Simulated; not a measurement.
# Simulated STM of Pb(110)-(2x1)-O added row, part 4 of 4

What would an STM show on Pb(110)-(2x1)-O added row at several biases?

Plane-wave DFT, r2SCAN, built-in PAW (the session's first sound run).

So far, work function, upper face (eV): step 2 (relaxation, r2SCAN) 3.67; step 3 (band densities for the images, r2SCAN) 3.61; step 4 (another functional: hamiltonian.xc = "lda") 3.87; step 5 (another functional: hamiltonian.xc = "pbe") 3.54.

### Step 7. Varying the input: magnetization = {"spin_polarized": true}

This step: plane-wave DFT, r2SCAN, built-in PAW; Tersoff-Hamann images, but for the change named below.

Another changed input: it repeats the earlier run that gave the images with magnetization to spin_polarized: true; its output block differs too.

Contents of input.yaml:

```yaml
crystal:
  lattice:
    - [4.95, 0.0, 0.0]
    - [0.0, 7.0003571337, 0.0]
    - [0.0, 0.0, 24.1003571337]
  atoms:
    - { symbol: Pb, position: [0.0, 0.0, 0.352691869], spin: 0.5 }
    - { symbol: Pb, position: [0.0, 0.5, 0.352691869], spin: 0.5 }
    - { symbol: Pb, position: [0.5, 0.25, 0.4253086055], spin: 2.0 }
    - { symbol: Pb, position: [0.5, 0.75, 0.4253086055], spin: 2.0 }
    - { symbol: Pb, position: [0.0, 0.0, 0.5016303885], spin: 0.5 }
    - { symbol: Pb, position: [0.0, 0.5, 0.4872583643], spin: 1.0 }
    - { symbol: Pb, position: [0.5, 0.2445527773, 0.5727193709], spin: 1.0 }
    - { symbol: Pb, position: [0.5, 0.7554472227, 0.5727193709], spin: 4.0 }
    - { symbol: Pb, position: [0.0, 0.0, 0.6413355619], spin: 4.0 }
    - { symbol: O, position: [0.5, 0.0, 0.6363029226], spin: -4.0 }
kpoints:
  mp_grid: { grid: [12, 10, 1] }
hamiltonian:
  xc: r2scan
scf:
  occupations: { method: fermi_dirac, width: 0.05 }
  convergence: { dr2_threshold: 1.0e-09 }
  n_extra_bands: 22
efield:
  axis: 3
  dipole_correction: true
  ramp_position: 0.97
  ramp_width: 0.06
output:
  band_densities: [{ e_range: [-0.7, 0] }, { e_range: [0, 0.7] }]
  write_potential: true
  write_density: true
  volumetric_format: npy
magnetization:
  spin_polarized: true
```

Command:

```
$ dft run input.yaml --threads 4 --pin off --max-ram 6144MiB --backend cpu --events-out ev --progress --plain --runs-dir out
```

Numbers of over 12 decimals in the logs are rounded to 6 here.

The program printed:

```text
Warning: the band count 88 (scf.n_extra_bands) hosts the net moment |M| = 11.5000 μB (N_el = 132) but caps the reachable moment at 2·n_bands − N_el = 44.0000 μB, below the 91 bands that the automatic rule leaves for it — a moment growing past the seed, or the majority channel's smearing tail, pins there with fewer empty majority states than that count leaves; raise or omit scf.n_extra_bands unless the cap is intended
[...]
Crystal: 10 atoms, lattice volume = 835.120 Å³
Basis set: ecut = 500 eV, 21141 PW (Γ), exchange–correlation on 160×216×720 points (64 copies of the dense FFT grid, shifted against one another)
Bands: 88, of which v1, the nominal top of the filled ones, is band 66 counted from 1 (65 counted from 0)
Symmetry: 2 space group operations
k-points: 42 of 120 (time reversal used)
[...]
Starting moments: Σ|m| = 19.5 μB on 10 of 10 sites
[...]
SCF iter   1: F=—  HF=-107842.129571 eV  |F-HF|=—  |Δ(HF+E_count)|=         —  Δρ=6.19e-2 (↑6.19e-2 ↓5.24e-2)  dr2=5.89e0  dr2_τ=8.61e-1  dr2_m=2.45e1  M=0.951 μB ∫|m|=2.720 μB  β_m=0.30  ethr=3.10e-3  p=-0.000 e·Å  D=-1.22e-8 V/Å  ΔV_dip=0.00 eV  dr2_dipole=7.30e-2  V_vac-E_F(+/−)=4.84/4.84 eV  ⟨swp⟩=8.1  Hψ=34725  notcnv=0  defer=116
[...]
spin=Collinear: LDOS preconditioning applied to the charge; magnetization (m = ρ↑ − ρ↓) channel mixes plain (no charge-response kernel on spin).
SCF iter   2: F=—  HF=-107847.001658 eV  |F-HF|=—  |Δ(HF+E_count)|=    4.87e0  Δρ=4.74e-2 (↑4.74e-2 ↓3.69e-2)  dr2=5.44e0  dr2_τ=9.71e-2  dr2_m=1.31e1  M=0.830 μB ∫|m|=2.141 μB  β_m=0.30  ethr=3.10e-3  p=0.005 e·Å  D=1.07e-3 V/Å  ΔV_dip=-0.03 eV  dr2_dipole=2.07e-1  V_vac-E_F(+/−)=4.52/4.54 eV  ⟨swp⟩=2.0  Hψ=12642  notcnv=0  defer=955  κ⁻¹=1.0e0(r=1)
[...]
SCF iter   9: F=—  HF=-107853.008020 eV  |F-HF|=—  |Δ(HF+E_count)|=   1.01e-1  Δρ=5.81e-3 (↑5.08e-3 ↓5.81e-3)  dr2=1.45e-2  dr2_τ=3.59e-3  dr2_m=2.26e-1  M=0.198 μB ∫|m|=0.740 μB  β_m=0.37  ethr=1.85e-6  p=-0.008 e·Å  D=-1.65e-3 V/Å  ΔV_dip=0.04 eV  dr2_dipole=2.20e-3  V_vac-E_F(+/−)=3.60/3.56 eV  ⟨swp⟩=3.2  Hψ=14969  notcnv=0  defer=978
[...]
spin-set hold released at iteration 9 (site moments contracting): the magnetisation degrees of freedom join the quasi-Newton model from the next iteration; the mixer history was flushed
SCF iter  10: F=—  HF=-107853.080050 eV  |F-HF|=—  |Δ(HF+E_count)|=   7.20e-2  Δρ=4.17e-3 (↑3.94e-3 ↓4.17e-3)  dr2=2.50e-3  dr2_τ=2.49e-3  dr2_m=1.26e-1  M=0.164 μB ∫|m|=0.614 μB  β_m=1.20  ethr=1.85e-6  p=-0.007 e·Å  D=-1.52e-3 V/Å  ΔV_dip=0.04 eV  dr2_dipole=5.65e-4  V_vac-E_F(+/−)=3.60/3.56 eV  ⟨swp⟩=3.2  Hψ=16212  notcnv=0  defer=980  κ⁻¹=1.0e0(r=1)
[...]
SCF iter  25: F=-107853.199563 eV  HF=-107853.199563 eV  |F-HF|=5.24e-10  |Δ(HF+E_count)|=  5.97e-10  Δρ=5.03e-8 (↑4.83e-8 ↓5.03e-8)  dr2=4.20e-10  dr2_τ=1.28e-12  dr2_m=1.45e-11  M=-0.000 μB ∫|m|=0.000 μB  ethr=1.00e-12  p=-0.006 e·Å  D=-1.20e-3 V/Å  ΔV_dip=0.03 eV  dr2_dipole=1.07e-10  V_vac-E_F(+/−)=3.61/3.58 eV  ⟨swp⟩=4.0  Hψ=23567  notcnv=0
SCF 1 converged in 25 iterations: F = -107853.199563 eV  dr2 = 4.20e-10
[...]
WARN: the starting moments were not kept: the SCF closed with an absolute magnetisation of 2.9e-5 μB, where they sum to 19.5 μB in size (10 sites). That is at most 0.1 of that sum. Measured as dr2_m measures the in/out step, that magnetisation stands 3.6e-11 eV from none, at or under the dr2_threshold of 1.0e-9 eV: it is no larger than a step whose dr2_m would equal this threshold. The system may hold no moment; this [...]
[...]
this state was not tested for a lower state beside it, because the mixer in use, unlike msr1, does not test its closes by its own steps (another_mixer; see scf.mixing.algorithm and scf.lower_state_search)
SCF converged after 25 iterations
[...]
Magnetization: -0.0000 μB (66.0000 up, 66.0000 down)
Absolute magnetization: 0.0000 μB (∫|ρ↑−ρ↓|, with the PAW one-centre terms)
[...]
Per-site moments (μB) at R_I (Å): [(-3.796744963688008e-6, 1.443824), (-1.7697042944663608e-7, 1.337779), (1.828235588558019e-7, 1.393830), (3.134734336463871e-7, 1.393830), (-3.0261264722536175e-7, 1.388865), (-9.597048198928802e-7, 1.337779), (-1.8895299054883894e-9, 0.947763), (-1.3597353185163963e-8, 0.947763), (-1.1512669580863108e-6, 1.022163), (-3.1248753854657863e-6, 0.947763)]
Free energy (F): -107853.199563 eV
[...]
Internal energy: -107853.151016 eV  (E = F + TS)
E sigma→0 (E₀):  -107853.175290 eV
Entropy (-TS):   -0.048547 eV (-4.855 meV/atom)
Fermi energy:    1.253218 eV
Dipole field:    D = -0.001209 V/Å  (p = -0.005578 e·Å, saw-weighted, corrected)
Work function:   Φ+ = 3.6061 eV   Φ− = 3.5770 eV
[...]
--- Band table (eV; the first three rows and the last of 84) ---
  k-point 0 ↑: bands = [... 62 lower, 0.2328, 0.5371, 0.5913, 0.9912, 1.8310, 2.0759, 2.1294, 2.3313, ... 18 higher]
  k-point 1 ↑: bands = [... 62 lower, 0.3476, 0.5512, 0.6156, 1.1407, 1.4903, 1.7885, 2.3569, 2.4440, ... 18 higher]
  k-point 2 ↑: bands = [... 62 lower, 0.5383, 0.5806, 0.6560, 0.9529, 1.5258, 1.7264, 2.3718, 2.3837, ... 18 higher]
  k-point 41 ↓: bands = [... 62 lower, -0.0706, 0.2587, 0.2770, 0.4449, 1.2358, 1.6124, 1.9495, 2.3676, ... 18 higher]
--- Band densities, each state counted as filled ---
  window                                       electrons  max residual (eV)  cut levels
  e_range: [-0.7, 0]                 1.333333 + 1.333333             1.7e-6           0
  e_range: [0, 0.7]                  2.391667 + 2.391667             9.6e-5           0
```

Elapsed: 8.4 min, on 4 threads of AMD EPYC 9R14 (Zen 4), shared host; peak memory 5.5 GiB.

This step gave:

* energy at zero smearing: -107853.1753 eV
* work function, upper face: 3.606 eV
* work function, lower face: 3.577 eV
* dipole along the normal: -0.005578 e·Å
* decay constant at -0.7 V: 1.126 Å⁻¹
* corrugation at -0.7 V, setpoint from 3 Å, polarised tip: 1.189 Å
* decay constant at +0.7 V: 1.030 Å⁻¹
* corrugation at +0.7 V, setpoint from 3 Å, polarised tip: 1.237 Å
* step between the vacuum levels: 0.02913 eV

Tip height over the top atom over a1 and a2. Constant current at the density 3.679e-05 e/Å^3, sample bias -0.7 V.

Ten even steps from '_' (2.22 Å) to '@' (3.41 Å):
```
@@@@@@@@%%##++==::......::==++##%%@@@@@@
@@@@@@@@%%##++==::..__..::==++##%%@@@@@@
@@@@@@@@%%##**==::..__..::==**##%%@@@@@@
@@@@@@%%%%##**==::..__..::==**##%%%%@@@@
@@@@@@%%%%##++==::..__..::==++##%%%%@@@@
@@@@%%%%##**++==::..__..::==++**##%%%%@@
%%%%%%####**++==::..__..::==++**####%%%%
%%%%####**++==--::..__..::--==++**####%%
######****++==--::..__..::--==++****####
******++++==--::..______..::--==++++****
++++++====--::::..______..::::--====++++
========----::..__________..::----======
======----::....__________....::----====
======----::....__________....::----====
========----::..__________..::----======
++++++====--::::..______..::::--====++++
******++++==--::..______..::--==++++****
######****++==--::..__..::--==++****####
%%%%####**++==--::..__..::--==++**####%%
%%%%%%####**++==::..__..::==++**####%%%%
@@@@%%%%##**++==::..__..::==++**##%%%%@@
@@@@@@%%%%##++==::..__..::==++##%%%%@@@@
@@@@@@%%%%##**==::..__..::==**##%%%%@@@@
@@@@@@@@%%##**==::..__..::==**##%%@@@@@@
@@@@@@@@%%##++==::..__..::==++##%%@@@@@@
@@@@@@@@%%##++==::......::==++##%%@@@@@@
@@@@@@@@%%##++==::......::==++##%%@@@@@@
```
Columns: a1 from 0 to 0.95; rows upwards: a2 from 0 to 0.963.

Tip height over the top atom over a1 and a2. Constant current at the density 1.964e-04 e/Å^3, sample bias +0.7 V.

Ten even steps from '0' (2.28 Å) to '9' (3.52 Å):
```
99998765433345678999
99988765432345678899
99988765432345678899
98887654322234567888
88877654322234567788
77776543221223456777
66665443211123445666
65554432111112344555
54443321110111233444
33332211000001122333
22221110000000111222
11111000000000001111
11100000000000000011
11100000000000000011
11111000000000001111
22221110000000111222
33332211000001122333
54443321110111233444
65554432111112344555
66665443211123445666
77776543221223456777
88877654322234567788
98887654322234567888
99988765432345678899
99988765432345678899
99998765433345678999
99998765433345678999
```
Columns: a1 from 0 to 0.95; rows upwards: a2 from 0 to 0.963.

```tsv
quantity	this run	earlier run	difference
work function, upper face (eV)	3.606	3.606	9.1e-5
work function, lower face (eV)	3.577	3.577	-1.3e-4
dipole along the normal (e·Å)	-0.005578	-0.005535	-4.3e-5
decay constant at -0.7 V (Å⁻¹)	1.126	1.126	1.1e-6
corrugation at -0.7 V, setpoint from 3 Å (Å)	1.189	1.189	-3.0e-7
decay constant at +0.7 V (Å⁻¹)	1.030	1.030	9.2e-6
corrugation at +0.7 V, setpoint from 3 Å (Å)	1.237	1.237	3.6e-6
```

Nothing in the table moves by 0.01 in its unit (for the dipole 0.5 % and 5e-5 e·Å). The run took 25 SCF cycles against 15.

### Step 8. Results

```
work function                                                       : 3.61 eV
filled states, sample bias -0.2 V, setpoint the mean density at 3 Å : corrugation 1.2 Å, highest 1.0 Å off the nearest upper atom (Pb)
filled states, sample bias -0.2 V, setpoint the mean density at 5 Å : corrugation 0.46 Å, highest 1.6 Å off the nearest upper atom (Pb)
filled states, sample bias -0.7 V, setpoint the mean density at 3 Å : corrugation 1.2 Å, highest over Pb
filled states, sample bias -0.7 V, setpoint the mean density at 5 Å : corrugation 0.48 Å, highest over Pb
filled states, sample bias -1.5 V, setpoint the mean density at 3 Å : corrugation 1.5 Å, highest over Pb
filled states, sample bias -1.5 V, setpoint the mean density at 5 Å : corrugation 0.85 Å, highest over Pb
empty states, sample bias +0.2 V, setpoint the mean density at 3 Å  : corrugation 1.4 Å, highest over Pb
empty states, sample bias +0.2 V, setpoint the mean density at 5 Å  : corrugation 0.85 Å, highest over Pb
empty states, sample bias +0.7 V, setpoint the mean density at 3 Å  : corrugation 1.2 Å, highest over Pb
empty states, sample bias +0.7 V, setpoint the mean density at 5 Å  : corrugation 0.68 Å, highest over Pb
empty states, sample bias +1.5 V, setpoint the mean density at 3 Å  : corrugation 1.6 Å, highest over Pb
empty states, sample bias +1.5 V, setpoint the mean density at 5 Å  : corrugation 1.0 Å, highest over Pb
```

In words: The bright spots lie over a point to the side of Pb or, by bias and height, over a site between the upper atoms or, by bias and height, over Pb in the filled states and over Pb in the empty states, with corrugations from 0.46 to 1.6 Å. Between 3 and 5 Å the density falls as exp(−2κz) with κ from 0.94 to 1.19 Å⁻¹, so the current drops by a factor of 6.5 to 11 per ångström. The Tersoff-Hamann model takes an s-wave tip and leaves out forces between tip and sample. The in-plane cell was held at the value typed in, not relaxed. Spin-orbit coupling is left out, which matters for the bands of elements this heavy.

[Logs are printed without paths, hosts, clocks, repeated set-up lines and the standing remarks that a program may print on its own settings, such as how far it seeks lower states.]

[Hosts, paths, dates, database ids (printed as entryN), source tags and the programs' standing remarks are cut or masked in the printed files.]
